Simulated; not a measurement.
## Simulated STM of W(110)-(rectangular two-atom cell)-Br, hollow site

Aim: Tersoff-Hamann images and vacuum spectra of W(110)-(rectangular two-atom cell)-Br, hollow site.

Main program and level: unnamed code; plane-wave DFT, r2SCAN, built-in PAW, in the first sound run; inputs show where later runs differ.

Most raw output is cut from this account.

**1. Set-up**

The cell holds 9 atoms: 8 W and 1 Br. Cell: a = 4.469 Å, b = 3.160 Å, c = 26.145 Å, α = 90.0°, β = 90.0°, γ = 90.0°. Vacuum lies along c.

**2. Relaxing the slab**

The structure is relaxed first, because levels and dipoles at a surface follow the positions of the outer atoms.

Contents of input.yaml:

```yaml
crystal:
  lattice:
    - [4.4689148571, 0.0, 0.0]
    - [0.0, 3.16, 0.0]
    - [0.0, 0.0, 26.1450572121]
  atoms:
    - { symbol: W, position: [0.0, 0.0, 0.3251092522] }
    - { symbol: W, position: [0.5, 0.5, 0.3251092522] }
    - { symbol: W, position: [0.0, 0.5, 0.4105731092] }
    - { symbol: W, position: [0.5, 0.0, 0.4105731092] }
    - { symbol: W, position: [0.0, 0.0, 0.4960369661] }
    - { symbol: W, position: [0.5, 0.5, 0.4960369661] }
    - { symbol: W, position: [0.0, 0.5, 0.581500823] }
    - { symbol: W, position: [0.5, 0.0, 0.581500823] }
    - { symbol: Br, position: [0.84, 0.0, 0.6748907478] }
kpoints:
  mp_grid: { grid: [6, 9, 1] }
hamiltonian:
  xc: r2scan
scf:
  occupations: { method: fermi_dirac, width: 0.1 }
  convergence: { dr2_threshold: 1.0e-08 }
efield:
  axis: 3
  dipole_correction: true
  ramp_position: 0.97
  ramp_width: 0.06
relax:
  f_tol: 0.015
  max_steps: 90
  constraints: [{ sites: [0, 1, 2, 3] }]
output:
  write_potential: true
  write_density: true
  volumetric_format: npy
```

Launch:

```bash
$ dft run input.yaml --threads 4 --pin off --max-ram 6144MiB --backend cpu --events-out ev --progress --plain --runs-dir out
```

Wall time 6.1 min (4 threads of Arm Neoverse N1, shared host); peak memory 1.8 GiB.

This run has no spin polarisation although its electron count is odd.

Step by step:

```
step  energy less that of the first step (eV)  largest force component (eV/Å)
   1                                   0.0000                          1.6683
   2                                  -0.3020                          0.8196
   3                                  -0.3825                          0.3304
   4                                  -0.3967                          0.0620
   5                                  -0.3971                          0.0110
```

Forces are held to the 2 operations that the run works with; a distortion that breaks them can't arise in this run.

The atoms that moved most (Å):

```
atom      dx     dy      dz  length
 Br9  -0.092  0.000  -0.361   0.372
  W7   0.084  0.000   0.010   0.085
  W8  -0.025  0.000  -0.066   0.070
  W6   0.009  0.000   0.025   0.027
  W5   0.018  0.000   0.008   0.019
```

Final coordinates:

```cif
data_structure
_symmetry_space_group_name_H-M 'P 1'
_symmetry_Int_Tables_number 1
_cell_length_a 4.4689
_cell_length_b 3.1600
_cell_length_c 26.1451
_cell_angle_alpha 90.000
_cell_angle_beta 90.000
_cell_angle_gamma 90.000
_cell_volume 369.21
loop_
_atom_site_label
_atom_site_type_symbol
_atom_site_fract_x
_atom_site_fract_y
_atom_site_fract_z
_atom_site_occupancy
W1 W 0.00000 0.00000 0.32511 1
W2 W 0.50000 0.50000 0.32511 1
W3 W 0.00000 0.50000 0.41057 1
W4 W 0.50000 0.00000 0.41057 1
W5 W 0.00395 0.00000 0.49633 1
W6 W 0.50206 0.50000 0.49699 1
W7 W 0.01888 0.50000 0.58189 1
W8 W 0.49436 0.00000 0.57899 1
Br9 Br 0.81932 0.00000 0.66110 1
```

This step gave:

```yaml
energy_at_zero_smearing: -85967.0737 eV
work_function_upper_face: 4.067 eV
work_function_lower_face: 4.992 eV
dipole_along_the_normal: 0.07217 e·Å
step_between_the_vacuum_levels: -0.9248 eV
```

The relaxation took 5 steps and lowered the energy by 0.40 eV; the largest force on the free atoms ends at 0.011 eV/Å.

The work function of the upper face is 4.07 eV.

**3. Images and spectra**

This step: plane-wave DFT, r2SCAN, built-in PAW; Tersoff-Hamann images.

In the Tersoff-Hamann model the current follows the density of the states between the Fermi level and the bias, at the tip's place. That density is a faint tail, so the mesh is dense, empty bands are added and converged tightly, and narrow windows give the spectrum.

Contents of input.yaml:

```yaml
crystal:
  lattice:
    - [4.4689148571, 0.0, 0.0]
    - [0.0, 3.16, 0.0]
    - [0.0, 0.0, 26.1450572121]
  atoms:
    - { symbol: W, position: [0.0, 0.0, 0.3251092522] }
    - { symbol: W, position: [0.5, 0.5, 0.3251092522] }
    - { symbol: W, position: [0.0, 0.5, 0.4105731092] }
    - { symbol: W, position: [0.5, 0.0, 0.4105731092] }
    - { symbol: W, position: [0.0039493207, 0.0, 0.4963294419] }
    - { symbol: W, position: [0.5020598942, 0.5, 0.496994065] }
    - { symbol: W, position: [0.018877878, 0.5, 0.5818878576] }
    - { symbol: W, position: [0.4943585545, 0.0, 0.5789864451] }
    - { symbol: Br, position: [0.8193230765, 0.0, 0.6610958654] }
kpoints:
  mp_grid: { grid: [14, 20, 1] }
hamiltonian:
  xc: r2scan
scf:
  occupations: { method: fermi_dirac, width: 0.05 }
  convergence: { dr2_threshold: 1.0e-09 }
  n_extra_bands: 20
efield:
  axis: 3
  dipole_correction: true
  ramp_position: 0.97
  ramp_width: 0.06
output:
  band_densities:
    - { e_range: [-0.2, 0] }
    - { e_range: [-0.7, 0] }
    - { e_range: [-1.5, 0] }
    - { e_range: [0, 0.2] }
    - { e_range: [0, 0.7] }
    - { e_range: [0, 1.5] }
    - { e_range: [-2.0, -1.8] }
    - { e_range: [-1.8, -1.6] }
    - { e_range: [-1.6, -1.4] }
    - { e_range: [-1.4, -1.2] }
    - { e_range: [-1.2, -1.0] }
    - { e_range: [-1.0, -0.8] }
    - { e_range: [-0.8, -0.6] }
    - { e_range: [-0.6, -0.4] }
    - { e_range: [-0.4, -0.2] }
    - { e_range: [0.2, 0.4] }
    - { e_range: [0.4, 0.6] }
    - { e_range: [0.6, 0.8] }
    - { e_range: [0.8, 1.0] }
    - { e_range: [1.0, 1.2] }
    - { e_range: [1.2, 1.4] }
    - { e_range: [1.4, 1.6] }
    - { e_range: [1.6, 1.8] }
    - { e_range: [1.8, 2.0] }
  band_residual_tolerance: 0.0001
  dos: { projected: true, e_range: [-5, 4] }
  write_potential: true
  write_density: true
  volumetric_format: npy
```

It took 10 min on 4 threads; peak memory 3.9 GiB; 36 min of CPU time.

Numbers from this step:

| Property | Result |
| --- | --- |
| energy at zero smearing | -85967.0894 eV |
| work function, upper face | 4.096 eV |
| work function, lower face | 5.025 eV |
| dipole along the normal | 0.07244 e·Å |
| decay constant at -0.2 V | 1.211 Å⁻¹ |
| decay constant at -0.7 V | 1.243 Å⁻¹ |
| decay constant at -1.5 V | 1.254 Å⁻¹ |
| decay constant at +0.2 V | 1.225 Å⁻¹ |
| decay constant at +0.7 V | 1.187 Å⁻¹ |
| decay constant at +1.5 V | 1.098 Å⁻¹ |
| step between the vacuum levels | -0.9283 eV |

Tip height over the top atom over a1 and a2. Constant current at the density 2.649e-05 e/Å^3, sample bias +0.7 V.

Ten even steps from '_' (2.53 Å) to '@' (3.25 Å):
```
##**==::....::--++**##%%@@@@@@@@@@%%
##++==::....::--++**##%%@@@@@@@@@@%%
##++==::....::--==**##%%@@@@@@@@@@%%
##++==::......--==**##%%@@@@@@@@%%%%
**++==::......::==++##%%%%@@@@@@%%%%
**++--::..__..::==++**##%%%%@@@@%%##
**++--::____..::--++**##%%%%%%%%%%##
**++--::______..--==**####%%%%%%%%##
**++--..______..--==++**##%%%%%%####
**==--..______..::==++**####%%%%####
**==--..______..::==++**####%%%%####
**==--..______..::--++**####%%%%####
**==--..______..::==++**####%%%%####
**==--..______..::==++**####%%%%####
**++--..______..--==++**##%%%%%%####
**++--::______..--==**####%%%%%%%%##
**++--::____..::--++**##%%%%%%%%%%##
**++--::..__..::==++**##%%%%@@@@%%##
**++==::......::==++##%%%%@@@@@@%%%%
##++==::......--==**##%%@@@@@@@@%%%%
##++==::....::--==**##%%@@@@@@@@@@%%
##++==::....::--++**##%%@@@@@@@@@@%%
##**==::....::--++**##%%@@@@@@@@@@%%
##**==::....::--++**##%%@@@@@@@@@@%%
```
Columns: a1 from 0 to 0.944; rows upwards: a2 from 0 to 0.958.

Tip height over the top atom over a1 and a2. Constant current at the density 7.432e-07 e/Å^3, sample bias +0.7 V.

Values in Å, 12 rows by 16 columns, each cell a mean:
```
4.55 4.49 4.44 4.39 4.36 4.36 4.38 4.43 4.49 4.54 4.59 4.62 4.63 4.64 4.62 4.59
4.54 4.49 4.43 4.38 4.35 4.35 4.38 4.42 4.48 4.53 4.58 4.61 4.63 4.63 4.61 4.59
4.53 4.48 4.42 4.37 4.34 4.34 4.36 4.41 4.47 4.52 4.56 4.59 4.61 4.62 4.60 4.58
4.52 4.47 4.41 4.36 4.33 4.32 4.35 4.39 4.45 4.50 4.55 4.58 4.60 4.60 4.59 4.57
4.51 4.46 4.41 4.36 4.32 4.31 4.33 4.38 4.43 4.49 4.53 4.57 4.59 4.59 4.58 4.56
4.51 4.46 4.40 4.35 4.32 4.31 4.33 4.37 4.43 4.48 4.52 4.56 4.58 4.59 4.58 4.55
4.51 4.46 4.40 4.35 4.32 4.31 4.33 4.37 4.43 4.48 4.53 4.56 4.58 4.59 4.58 4.55
4.52 4.47 4.41 4.36 4.33 4.32 4.34 4.38 4.44 4.49 4.54 4.57 4.59 4.60 4.59 4.56
4.53 4.47 4.42 4.37 4.34 4.33 4.35 4.40 4.46 4.51 4.55 4.59 4.61 4.61 4.60 4.57
4.54 4.48 4.43 4.38 4.35 4.34 4.37 4.42 4.48 4.53 4.57 4.60 4.62 4.62 4.61 4.58
4.54 4.49 4.43 4.38 4.35 4.35 4.38 4.43 4.49 4.54 4.58 4.61 4.63 4.63 4.62 4.59
4.55 4.49 4.44 4.39 4.36 4.36 4.39 4.43 4.49 4.55 4.59 4.62 4.64 4.64 4.62 4.59
```
Columns: a1 from 0 to 0.944; rows upwards: a2 from 0 to 0.958.

Tip height over the top atom over a1 and a2. Constant current at the density 2.511e-05 e/Å^3, sample bias -0.7 V.

Ten even steps from '0' (2.41 Å) to '9' (3.26 Å):
```
653100245789999998
653100245789999998
653100245789999988
653100245788999987
642100245688999987
642000235678999987
642000235678999987
642000135678899887
542000135678899887
542000134678888887
542000134678888887
542000134678888877
542000134678888887
542000134678888887
542000135678899887
642000135678899887
642000235678999987
642000235678999987
642100245688999987
653100245788999987
653100245789999988
653100245789999998
653100245789999998
653100245789999998
```
Columns: a1 from 0 to 0.944; rows upwards: a2 from 0 to 0.958.

Tip height over the top atom over a1 and a2. Constant current at the density 3.602e-05 e/Å^3, sample bias -1.5 V.

Ten even steps from '_' (2.52 Å) to '@' (3.23 Å):
```
**==::______::==++##%%@@@@@@@@@@%%##
**==::______::==++##%%@@@@@@@@@@%%##
**==::______::==++##%%@@@@@@@@@@%%##
**==::______::--++##%%@@@@@@@@@@%%##
**==::______::--++**%%%%@@@@@@@@%%##
**==::______::--++**##%%@@@@@@@@%%##
++==::______..--++**##%%@@@@@@%%%%##
++==::______..--++**##%%@@@@@@%%%%##
++==::______..--==**##%%%%@@@@%%%%##
++--::______..--==**##%%%%@@@@%%##**
++--::______..--==**##%%%%@@%%%%##**
++--::______..--==**##%%%%%%%%%%##**
++--::______..--==**##%%%%@@%%%%##**
++--::______..--==**##%%%%@@@@%%##**
++==::______..--==**##%%%%@@@@%%%%##
++==::______..--++**##%%@@@@@@%%%%##
++==::______..--++**##%%@@@@@@%%%%##
**==::______::--++**##%%@@@@@@@@%%##
**==::______::--++**%%%%@@@@@@@@%%##
**==::______::--++##%%@@@@@@@@@@%%##
**==::______::==++##%%@@@@@@@@@@%%##
**==::______::==++##%%@@@@@@@@@@%%##
**==::______::==++##%%@@@@@@@@@@%%##
**==::______::==++##%%@@@@@@@@@@%%##
```
Columns: a1 from 0 to 0.944; rows upwards: a2 from 0 to 0.958.

Density over a1 and a2. Constant height 4.5 Å over the top atom, sample bias -1.5 V.

Ten even steps from '_' (0.49 × 1e-6 e/Å³) to '@' (1.22 × 1e-6 e/Å³):
```
==::..______..::--++##%%@@@@@@%%##++
==::..______..::--++##%%@@@@@@%%##++
==::..______..::--++##%%@@@@@@%%##++
==::..______..::--++**%%@@@@@@%%##++
==::..________::--++**%%@@@@@@%%##++
==::..________::--++**%%@@@@@@%%##++
--::..________::--++**##%%@@@@%%##++
--::..________..--==**##%%@@@@%%##++
--::..________..--==**##%%@@%%%%##++
--::..________..--==**##%%@@%%%%**++
--::..________..--==**##%%@@%%%%**++
--::..________..--==**##%%@@%%%%**++
--::..________..--==**##%%@@%%%%**++
--::..________..--==**##%%@@%%%%**++
--::..________..--==**##%%@@%%%%##++
--::..________..--==**##%%@@@@%%##++
--::..________::--++**##%%@@@@%%##++
==::..________::--++**%%@@@@@@%%##++
==::..________::--++**%%@@@@@@%%##++
==::..______..::--++**%%@@@@@@%%##++
==::..______..::--++##%%@@@@@@%%##++
==::..______..::--++##%%@@@@@@%%##++
==::..______..::--++##%%@@@@@@%%##++
==::..______..::--++##%%@@@@@@%%##++
```
Columns: a1 from 0 to 0.944; rows upwards: a2 from 0 to 0.958.

The local density of states 4 A over the top atom by energy, zero at the Fermi level; values in e/(Å³ eV):

```
energy (eV)  mean over the cell  over Br (atom 9)  over W (atom 7)
      -1.90              4.3e-7            6.3e-7           4.1e-7
      -1.70              6.2e-7            9.5e-7           6.3e-7
      -1.50              7.0e-7            9.9e-7           6.6e-7
      -1.30              5.2e-7            7.5e-7           4.6e-7
      -1.10              7.8e-7            9.6e-7           7.0e-7
      -0.90              1.4e-6            1.6e-6           1.3e-6
      -0.70              1.8e-6            2.2e-6           1.8e-6
      -0.50              2.3e-6            3.7e-6           2.1e-6
      -0.30              4.2e-6            6.7e-6           3.6e-6
      -0.10              3.1e-6            4.7e-6           2.8e-6
       0.10              2.5e-6            4.0e-6           2.4e-6
       0.30              3.7e-6            5.5e-6           3.9e-6
       0.50              3.8e-6            5.9e-6           3.7e-6
       0.70              4.6e-6            6.6e-6           5.2e-6
       0.90              7.3e-6            1.1e-5           8.3e-6
       1.10              8.6e-6            1.3e-5           8.5e-6
       1.30              7.7e-6            9.9e-6           7.6e-6
       1.50              1.5e-5            1.9e-5           1.2e-5
       1.70              1.5e-5            2.0e-5           1.4e-5
       1.90              1.5e-5            1.9e-5           1.5e-5
```

States from -0.2 to 0 eV. The planar mean of the window's density by height over the top atom:

```
height over the top atom (Å)  planar mean of the window's density (e/Å³)
                        1.50                                      2.7e-4
                        1.75                                      1.5e-4
                        2.00                                      8.1e-5
                        2.25                                      4.4e-5
                        2.50                                      2.4e-5
                        2.75                                      1.3e-5
                        3.00                                      7.1e-6
                        3.25                                      3.9e-6
                        3.50                                      2.1e-6
                        3.75                                      1.2e-6
                        4.00                                      6.3e-7
                        4.25                                      3.4e-7
                        4.50                                      1.9e-7
                        4.75                                      1.0e-7
                        5.00                                      5.6e-8
                        5.25                                      3.1e-8
                        5.50                                      1.7e-8
                        5.75                                      9.4e-9
                        6.00                                      5.2e-9
                        6.25                                      2.9e-9
                        6.50                                      1.6e-9
                        6.75                                     8.8e-10
                        7.00                                     4.9e-10
```

Projected DOS per atom over height of the atomic layer and energy from the Fermi level. Layers: W2 W2 W2 W2 Br from below.

Values in states/eV, 22 rows by 5 columns, each cell a mean:
```
0.93 0.96 1.06 0.85 0.13
1.34 1.80 1.89 1.41 0.25
1.34 1.23 1.29 1.40 0.22
1.39 1.11 1.09 1.40 0.19
1.02 1.09 0.93 1.11 0.14
1.06 1.05 0.96 1.10 0.19
0.99 0.91 0.86 0.98 0.18
0.91 0.68 0.62 0.83 0.14
0.94 0.56 0.52 0.73 0.15
0.74 0.37 0.33 0.60 0.12
0.89 0.39 0.41 0.88 0.19
0.93 0.33 0.34 0.68 0.16
1.08 0.43 0.42 0.85 0.18
1.74 0.78 0.70 0.94 0.19
1.44 0.96 1.02 1.16 0.19
1.13 1.13 1.10 1.12 0.32
1.35 1.29 1.23 1.16 0.35
1.11 1.49 1.40 0.96 0.40
0.66 1.21 1.35 0.83 0.54
0.54 0.67 0.88 0.89 1.33
0.69 0.77 0.79 0.70 0.85
0.86 1.12 0.92 0.60 0.72
```
Columns: height of the atomic layer (Å) from 8.5 to 17.3; rows upwards: energy from the Fermi level (eV) from -4.97 to 3.92.

Band density in the ca plane at fractional y = 0.000, with atoms of W and Br within 0.2 Å of it.

Values in units of 1e-2 Å⁻³, 7 rows by 16 columns, each cell a mean:
```
1.9 0.6 0.1 0.3 0.8 0.9 0.4 0.5 0.4 0.3 0.1 0.0 0.0 0.0 0.0 0.0
0.7 0.3 0.3 0.2 0.4 0.5 0.5 0.6 0.3 0.4 0.2 0.0 0.0 0.0 0.0 0.0
0.6 0.4 0.8 0.5 0.2 0.2 1.6 0.8 0.3 0.3 0.1 0.0 0.0 0.0 0.0 0.0
0.5 0.6 1.0 0.8 0.1 0.2 1.6 1.6 0.6 0.1 0.0 0.0 0.0 0.0 0.0 0.0
0.6 0.3 0.7 0.3 0.2 0.2 0.8 1.5 0.7 0.1 0.0 0.0 0.0 0.0 0.0 0.0
0.9 0.3 0.2 0.2 0.8 0.3 0.1 0.8 0.5 0.1 0.0 0.0 0.0 0.0 0.0 0.0
2.0 0.8 0.1 0.4 1.3 1.0 0.2 0.6 0.2 0.2 0.0 0.0 0.0 0.0 0.0 0.0
```
Columns run along c (16.0 Å, from fractional 0.32 to 0.93 of the cell), rows up along a (4.5 Å). Atoms in or near the plane, at fractional coordinates: W at (0.33, 0.00), W at (0.41, 0.50), W at (0.50, 0.00), W at (0.58, 0.49), Br at (0.66, 0.82).

Band density in the ca plane at fractional y = 0.000, with atoms of W and Br within 0.2 Å of it.

Ten steps, logarithmic in the rise over the least value, from '0' (0.00 Å⁻³) to '9' (0.10 Å⁻³), each cell a mean:
```
89985433456777775566653576554322111111111111
89864444445567765567653660565322111111111111
87655555444456655567754543665322111111111111
87655566544455545678754555665322111111111111
77666677765444346998765555554322111111111111
76667777875443347998887654433221111111111111
77666777875444346789898654322211111111111111
77665667654444444689888653222111111111111111
87655556544456544467787643221111111111111111
88765444444577644346776543221111111111111111
89975433456788764346775443322111111111111111
89985423457887885456664455432221111111111111
```
Columns run along c (16.0 Å, from fractional 0.32 to 0.93 of the cell), rows up along a (4.5 Å). Atoms in or near the plane, at fractional coordinates: W at (0.33, 0.00), W at (0.41, 0.50), W at (0.50, 0.00), W at (0.58, 0.49), Br at (0.66, 0.82).

(Part 1 of 2 ends here.)

[Logs are printed without paths, hosts, clocks, repeated set-up lines and the standing remarks that a program may print on its own settings, such as how far it seeks lower states.]

[Hosts, paths, dates, database ids (printed as entryN), source tags and the programs' standing remarks are cut or masked in the printed files.]
